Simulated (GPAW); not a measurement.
## Collinear magnetic orders of B20 FeSi a1p02 with GPAW

Aim: find out whether B20 FeSi a1p02 carries moments, and which collinear order costs least.

Method: PBE; plane waves with GPAW's PAW setups, scalar-relativistic, in GPAW 26.7.0.

### Step 1. The starting structure

The structure is cubic, space group P2_13 (No. 198). Conventional cell: a = 4.579 Å, b = 4.579 Å, c = 4.579 Å, α = 90.00°, β = 90.00°, γ = 90.00°. Nearest to Fe lie 7 Si at 2.33 to 2.57 Å. Si has 7 Fe at 2.33 to 2.57 Å nearest. B20 cell typed without a cited source, lattice constant scaled by 1.02, positions kept. Farther neighbours are not listed.

The cell is a made-up one and need not be a known phase.

### Step 2. Start 1: ferro ++++

Parallel moments need no larger cell; this start tests for a ferromagnetic state only.

order1.py

```python
import json
import numpy as np
from ase import Atoms
from ase.parallel import paropen, parprint
from gpaw import GPAW

atoms = Atoms(['Fe', 'Fe', 'Fe', 'Fe', 'Si', 'Si', 'Si', 'Si'],
    cell=[[4.57878, 0.0, 0.0],
         [0.0, 4.57878, 0.0],
         [0.0, 0.0, 4.57878]],
    scaled_positions=[[0.1365, 0.1365, 0.1365],
         [0.3635, 0.8635, 0.6365],
         [0.8635, 0.6365, 0.3635],
         [0.6365, 0.3635, 0.8635],
         [0.8426, 0.8426, 0.8426],
         [0.6574, 0.1574, 0.3426],
         [0.1574, 0.3426, 0.6574],
         [0.3426, 0.6574, 0.1574]],
    pbc=True,
    magmoms=[1.5, 1.5, 1.5, 1.5, 0.0, 0.0, 0.0, 0.0])
atoms.calc = GPAW(mode={'name': 'pw', 'ecut': 450},
    xc='PBE',
    kpts={'size': (10, 10, 10), 'gamma': True},
    occupations={'name': 'fermi-dirac', 'width': 0.05},
    convergence={'density': 1e-05, 'energy': 1e-05},
    maxiter=200,
    mixer={'name': 'pulay', 'beta': 0.05, 'nmaxold': 8, 'weight': 50},
    symmetry={'tolerance': 1e-4},
    txt='order1.txt')
e = atoms.get_potential_energy(force_consistent=True)
res = {'free_energy': e, 'energy_sigma0': atoms.get_potential_energy(), 'fermi_energy': atoms.calc.get_fermi_level()}
res['moments'] = atoms.get_magnetic_moments().tolist()
res['total'] = atoms.get_magnetic_moment()
parprint('site moments (muB):', np.round(res['moments'], 3))
parprint(f"total moment: {res['total']:.3f} muB")
parprint(f'free energy: {e:.6f} eV')
atoms.calc.write('order1.gpw')
with paropen('results.json', 'w') as f:
    json.dump(res, f)
```

Started as:

```
$ OMP_NUM_THREADS=1 mpirun -n 4 gpaw python order1.py > order1.log
```

Numbers of over 12 decimals in the logs are rounded to 6 here.

The log of the run:

```text
site moments (muB): [ 1.083  1.083  1.083  1.083 -0.055 -0.055 -0.055 -0.055]
total moment: 3.933 muB
free energy: -61.122142 eV

--- order1.txt ---
Input parameters:
  mode=PW(ecut=450),
  convergence={'density': 1e-05, 'energy': 1e-05},
  kpts=MonkhorstPack(size=(10, 10, 10), gamma=True),
  maxiter=200,
  mixer=Pulay(name='pulay', nmaxold=8, beta=0.05, weight=50, sigma=0.015, g_ss=None),
  occupations=Occupations(name='fermi-dirac', width=0.05),
  symmetry=Symmetry(tolerance=0.0001),
  xc=XC(name='PBE')

Diagonalizing LCAO Hamiltonian
Converting LCAO to pw mode
    .----------.
   /|        Si|
  / |          |
 *  |   FFe    |
 |  Si         |
 |  |       Fe |
 |  .--SiSi----.
 | /          /
 |/Fe        /
 *----------*

Atoms  # Å, Bohr magnetons
|   | symbol |        x |        y |        z |    initial magnetic moments |
|---|--------|----------|----------|----------|-----------------------------|
| 0 |     Fe | 0.625003 | 0.625003 | 0.625003 | ( 0.0000,  0.0000,  1.5000) |
| 1 |     Fe | 1.664387 | 3.953777 | 2.914393 | ( 0.0000,  0.0000,  1.5000) |
| 2 |     Fe | 3.953777 | 2.914393 | 1.664387 | ( 0.0000,  0.0000,  1.5000) |
| 3 |     Fe | 2.914393 | 1.664387 | 3.953777 | ( 0.0000,  0.0000,  1.5000) |
| 4 |     Si | 3.858080 | 3.858080 | 3.858080 | ( 0.0000,  0.0000,  0.0000) |
| 5 |     Si | 3.010090 | 0.720700 | 1.568690 | ( 0.0000,  0.0000,  0.0000) |
| 6 |     Si | 0.720700 | 1.568690 | 3.010090 | ( 0.0000,  0.0000,  0.0000) |
| 7 |     Si | 1.568690 | 3.010090 | 0.720700 | ( 0.0000,  0.0000,  0.0000) |

Unit cell  # Å
| periodic |        x |        y |        z |  lengths |    angles |
|----------|----------|----------|----------|----------|-----------|
|      yes | 4.578780 | 0.000000 | 0.000000 | 4.578780 | 90.000000 |
|      yes | 0.000000 | 4.578780 | 0.000000 | 4.578780 | 90.000000 |
|      yes | 0.000000 | 0.000000 | 4.578780 | 4.578780 | 90.000000 |

Number of symmetries: 3

BZ-sampling:
  Number of BZ points: 1000
  Number of IBZ points: 172

  Monkhorst-Pack size: [10, 10, 10]
  Monkhorst-Pack shift: [0.05, 0.05, 0.05]

K-points  # in reciprocal-cell coordinates
|     |                                coordinates |     weight |
|-----|--------------------------------------------|------------|
|   0 | (  0.00000000,   0.00000000,   0.00000000) | 0.00100000 |
|   1 | (  0.10000000,   0.00000000,  -0.10000000) | 0.00600000 |
|   2 | (  0.10000000,   0.00000000,   0.00000000) | 0.00600000 |
|   3 | (  0.10000000,   0.10000000,  -0.10000000) | 0.00600000 |
|   4 | (  0.10000000,   0.10000000,   0.00000000) | 0.00600000 |
|   5 | (  0.10000000,   0.10000000,   0.10000000) | 0.00200000 |
|   6 | (  0.20000000,  -0.10000000,  -0.20000000) | 0.00600000 |
|   7 | (  0.20000000,  -0.10000000,  -0.10000000) | 0.00600000 |
|   8 | (  0.20000000,  -0.10000000,   0.00000000) | 0.00600000 |
|   9 | (  0.20000000,  -0.10000000,   0.10000000) | 0.00600000 |
| ... |                                            |            |
| 171 | (  0.50000000,   0.50000000,   0.50000000) | 0.00100000 |

Plane wave coefficients: 2103
Cutoff: 450.000000 eV

Spin-components: 2 (collinear spins)
Bands:           37
Projectors:      44
Spin-degeneracy: 1
Datatype:        complex128

Parallelization:
  kpt:    4
  domain: 1
  band:   1

Density:
  Valence electrons: 48.0
  Components: 2
  Grid points: [24 24 24]
  Charge: 0.0  # |e|

Potential:
  Grid points: [24 24 24]

species:
  Fe:
    name:    Iron
    Z:       26.0
    valence: 8
    core:    18
    charge:  0.0  # [|e|]
    compensation charges:
      type: gauss
      rc: 0.33  # [Å]
      lmax: 2
    cutoffs:
      filter: 2.06  # [Å]
      core: 2.67  # [Å]
    projectors
    | kind |    occ | energy [eV] | rcut [Å] |
    |------|--------|-------------|----------|
    |   4s |  2.000 |      -5.291 |    1.164 |
    |   4p |  0.000 |      -1.326 |    1.058 |
    |   3d |  6.000 |      -7.505 |    1.058 |
    |    s |        |      21.920 |    1.164 |
    |    p |        |      25.885 |    1.058 |
    |    d |        |      19.706 |    1.058 |

    Using partial waves for Fe as LCAO basis

  Si:
    name:    Silicon
    Z:       14.0
    valence: 4
    core:    10
    charge:  0.0  # [|e|]
    compensation charges:
      type: gauss
      rc: 0.33  # [Å]
      lmax: 2
    cutoffs:
      filter: 1.86  # [Å]
      core: 2.06  # [Å]
    projectors
    | kind |    occ | energy [eV] | rcut [Å] |
    |------|--------|-------------|----------|
    |   3s |  2.000 |     -10.812 |    1.058 |
    |   3p |  2.000 |      -4.081 |    1.058 |
    |    s |        |      16.399 |    1.058 |
    |    p |        |      23.130 |    1.058 |
    |    d |        |       0.000 |    1.058 |

    Using partial waves for Si as LCAO basis

Reference energy: -170023.195401  # eV

eigensolver:
  PPCG
  Converge bands: occupied
  niter=2

density mixing:
  Pulay-Mixer
  Linear mixing parameters: 0.05
  Old densities: 8
  Fourier metric: weight=50, sigma=0.015

occupation numbers:
  Fermi-Dirac:
    width: 0.0500  # eV

poisson solver:
  ecut: 3600.000000  # eV

xc functional:
  name: PBE with 2 nearest neighbor stencil

convergence criteria:
- Maximum integral of absolute [dens]ity change: 1e-05 electrons / valence electron
- Maximum [total energy] change in last 3 cyles: 1e-05 eV / valence electron
- Maximum integral of absolute [eigenst]ate change: 4e-08 eV^2 / valence electron
maximum number of iterations: 200

SCF iterations
|iter     |      energy | eigst |  dens |  magmom |
|---------|-------------|-------|-------|---------|
|iter:   1|       0s |  -61.338034 | +0.64 |       |  +6.0129|
|iter:   2|      13s |  -61.316487 | -1.02 | -0.92 |  +5.9183|
|iter:   3|      25s |  -61.124108 | -1.76 | -0.99 |  +5.7210|
|iter:   4|      38s |  -61.242978 | -1.17 | -1.08 |  +4.7875|
|iter:   5|      51s |  -61.065526 | -1.35 | -1.27 |  +4.6588|
|iter:   6|      63s |  -61.153223 | -2.54 | -1.50 |  +4.4543|
|iter:   7|      76s |  -61.134127 | -2.87 | -1.49 |  +4.1225|
|iter:   8|      88s |  -61.094691 | -2.63 | -1.74 |  +4.0395|
|iter:   9|     101s |  -61.096184 | -3.99 | -2.27 |  +4.0359|
|iter:  10|     114s |  -61.094120 | -3.65 | -2.22 |  +3.9669|
|iter:  11|     126s |  -61.094142 | -4.89 | -2.74 |  +3.9671|
|iter:  12|     139s |  -61.094300c| -4.75 | -2.83 |  +3.9380|
|iter:  13|     152s |  -61.094255c| -5.51 | -3.11 |  +3.9421|
|iter:  14|     164s |  -61.094248c| -6.48 | -3.30 |  +3.9386|
|iter:  15|     177s |  -61.094208c| -5.73 | -3.36 |  +3.9319|
|iter:  16|     190s |  -61.094202c| -6.65 | -3.67 |  +3.9338|
|iter:  17|     199s |  -61.094199c| -7.61c| -3.93 |  +3.9344|
|iter:  18|     208s |  -61.094188c| -7.54c| -4.01 |  +3.9340|
|iter:  19|     217s |  -61.094181c| -7.66c| -4.11 |  +3.9335|
|iter:  20|     223s |  -61.094177c| -8.02c| -4.24 |  +3.9332|
|iter:  21|     229s |  -61.094175c| -8.11c| -4.28 |  +3.9333|
|iter:  22|     241s |  -61.094164c| -7.63c| -4.34 |  +3.9334|
|iter:  23|     247s |  -61.094161c| -8.29c| -4.58 |  +3.9332|
|iter:  24|     253s |  -61.094161c| -8.74c| -4.63 |  +3.9331|
|iter:  25|     259s |  -61.094159c| -8.43c| -4.65 |  +3.9330|
|iter:  26|     264s |  -61.094156c| -8.45c| -4.72 |  +3.9329|
|iter:  27|     270s |  -61.094156c| -8.84c| -4.79 |  +3.9329|
|iter:  28|     276s |  -61.094153c| -8.20c| -4.82 |  +3.9327|
|iter:  29|     282s |  -61.094153c| -8.70c| -5.01c|  +3.9326|

Converged in 29 steps
Energy contributions relative to reference atoms: (reference = -170023.195401)

Energy contributions:
  Kinetic:          24.343481
  Coulomb:         -16.312013
  Zero:              0.659639
  External:          0.000000
  Xc:              -69.757272
  Entropy:          -0.055978
  Spinorbit:         0.000000
  ----------------------------
  Free energy:     -61.122142
  Extrapolated:    -61.094153

dipole moment: (-0.000103, -0.000103, -0.000103)  # |e|*Ang

Total magnetic moment: (0.000000, 0.000000, 3.932605)

Local magnetic moments
|        x |        y |         z |
|----------|----------|-----------|
| 0.000000 | 0.000000 |  1.082721 |  # Fe   0
| 0.000000 | 0.000000 |  1.082712 |  # Fe   1
| 0.000000 | 0.000000 |  1.082712 |  # Fe   2
| 0.000000 | 0.000000 |  1.082712 |  # Fe   3
| 0.000000 | 0.000000 | -0.054760 |  # Si   4
| 0.000000 | 0.000000 | -0.054760 |  # Si   5
| 0.000000 | 0.000000 | -0.054760 |  # Si   6
| 0.000000 | 0.000000 | -0.054760 |  # Si   7

Fermi level: 10.400
Eigenvalues  # (at kpt = [0.000, 0.000, 0.000])
| band index |      eig [eV] | occ [0-1] |      eig [eV] | occ [0-1] |
|------------|---------------|-----------|---------------|-----------|
|          0 |        -2.336 |     1.000 |        -2.396 |     1.000 |
|        ... |               |           |               |           |
|         15 |         7.733 |     1.000 |         8.528 |     1.000 |
|         16 |         8.285 |     1.000 |         8.846 |     1.000 |
|         17 |         8.285 |     1.000 |         8.846 |     1.000 |
|         18 |         8.285 |     1.000 |         8.846 |     1.000 |
|         19 |         9.601 |     1.000 |        10.515 |     0.090 |
|         20 |         9.601 |     1.000 |        10.515 |     0.090 |
|         21 |         9.601 |     1.000 |        10.515 |     0.090 |
|         22 |         9.653 |     1.000 |        10.731 |     0.001 |
|         23 |         9.653 |     1.000 |        10.731 |     0.001 |
|         24 |        10.365 |     0.669 |        11.536 |     0.000 |
|         25 |        10.365 |     0.669 |        11.536 |     0.000 |
|         26 |        10.365 |     0.669 |        11.536 |     0.000 |
|         27 |        12.765 |     0.000 |        13.198 |     0.000 |
|         28 |        12.765 |     0.000 |        13.198 |     0.000 |
|         29 |        12.765 |     0.000 |        13.198 |     0.000 |
|         30 |        13.302 |     0.000 |        13.926 |     0.000 |
|        ... |               |           |               |           |
|         36 |        16.474 |     0.000 |        16.758 |     0.000 |

No gap
No difference between direct/indirect transitions
```

It took 5.1 min on 4 MPI ranks of Arm Neoverse V1, shared host; peak memory 1.2 GiB; 20 min of CPU time.

Spin moment in the augmentation sphere by atom:

```
atom  spin moment in the augmentation sphere (μB)
 Fe1                                         1.08
 Fe2                                         1.08
 Fe3                                         1.08
 Fe4                                         1.08
 Si5                                        -0.05
 Si6                                        -0.05
 Si7                                        -0.05
 Si8                                        -0.05
```

Read from the output:

- magnetization: 3.933 μB
- final state: ferromagnetic

After 29 cycles the largest moment stands at 1.08 μB.

[end of part 1 of 2]

[Logs and program files are shortened in this print: banners, set-up blocks, solver, clock and traceback lines can be left out without a mark of their own.]

[Logs are printed without paths, hosts, clocks, repeated set-up lines and the standing remarks that a program may print on its own settings, such as how far it seeks lower states.]

[Hosts, paths, dates, database ids (printed as entryN), source tags and the programs' standing remarks are cut or masked in the printed files.]

[Where a cell is said to come from a database of computed structures, the database is the Materials Project.]
